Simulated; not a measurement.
## CsZnH3 (model cell, started as cubic perovskite with Zn in the octahedra), mode at Γ of 91.2i cm⁻¹, pattern of space group no. 7: energy from the parent against largest atomic shift, fitted and tested on a withheld row

System: CsZnH3 (model cell, started as cubic perovskite with Zn in the octahedra), mode at Γ of 91.2i cm⁻¹, pattern of space group no. 7, 2 Cs, 2 Zn and 6 H in the cell. Cell as run: a = 5.928, b = 5.928, c = 5.313 Å, angles 90.0, 90.0, 90.0°, 10 atoms. From the study “CsZnH3 in P4bm, a phase reached by a soft mode: a soft mode frozen in”.

Method: DFT r2SCAN, scalar-relativistic, plane waves, PAW; PAW set soft_1. Settings shared by all rows: cutoff 500 eV, 4×4×4 k-mesh. Each path keeps the symmetry of its pattern, so a lower phase may lie along a pattern not tried. Spin-orbit coupling is left out, which can matter for the heavy elements here. The starting cell was built on a prototype and not taken from a measurement, so the phase need not exist.

Computed values, one withheld:

```tsv
largest atomic shift (Å)	energy from the parent (meV/atom)
0	0.000
0.04	-0.051
0.08	-0.203
0.14	-0.602
0.22	-1.380
0.32	-2.499
0.45	-3.423
0.6	?
```

Fit the rows given and predict the energy from the parent at largest atomic shift = 0.6 Å.

**Law.** Measured from the parent, where it is zero, the energy is expanded in even powers of the amplitude, as for a mode whose two signs are alike. In symbols, E = c2 u² + c4 u⁴ + c6 u⁶, with energy from the parent in meV/atom.

**Fit.** Least squares on 6 rows gives c2 = -32.2258, c4 = 77.1095 and c6 = -7.13524.

```tsv
largest atomic shift (Å)	computed	fit	computed − fit
0.04	-0.051	-0.0514	0.0004
0.08	-0.203	-0.2031	0.0001
0.14	-0.602	-0.6021	0.0001
0.22	-1.380	-1.3799	-0.0001
0.32	-2.499	-2.4990	0.0000
0.45	-3.423	-3.4230	0.0000
```

The quadratic term is negative, so the parent is unstable along this mode; the fit's minimum lies at u = 0.464 Å, 3.44 meV/atom down.

**Prediction.** At largest atomic shift = 0.6 Å the law predicts -1.9408 meV/atom. The computed value is -1.909 meV/atom, 0.0318 above the prediction (1.6 % of it). The row lies beyond the fitted rows, so this is an extrapolation. The miss is 200 times the rms residual of the fit, 0.0002.

Wall times in the study that this comes from, which may hold more runs than are used here (r2SCAN, CsZnH3, cutoff 500 eV), all on 4 threads of Arm Neoverse V1, shared host:

| run | atoms | charge | k-mesh | q-mesh | runs | wall time |
| --- | --- | --- | --- | --- | --- | --- |
| SCF | 5 | 0 | 4×4×4 | – | 1 | 1.8 s |
| cell relaxation | 5 | 0 | 10×10×10 to 12×12×12 | – | 2 | 9.3 to 11 s each |
| DFPT phonons | 5 | 0 | 12×12×12 | various | 2 | 4.1 to 17 min each |
| SCF | 10 | -1 to 0 | 4×4×4 to 10×10×10 | – | 61 | 5.9 to 39 s each |
| cell relaxation | 10 | 0 | 4×4×4 to 10×10×10 | – | 12 | 14 s to 6.7 min each |
| DFPT phonons | 10 | 0 | 4×4×4 to 6×6×6 | – | 6 | 6.3 to 19 min each |

[Logs are printed without paths, hosts, clocks, repeated set-up lines and the standing remarks that a program may print on its own settings, such as how far it seeks lower states.]

[Hosts, paths, dates, database ids (printed as entryN), source tags and the programs' standing remarks are cut or masked in the printed files.]
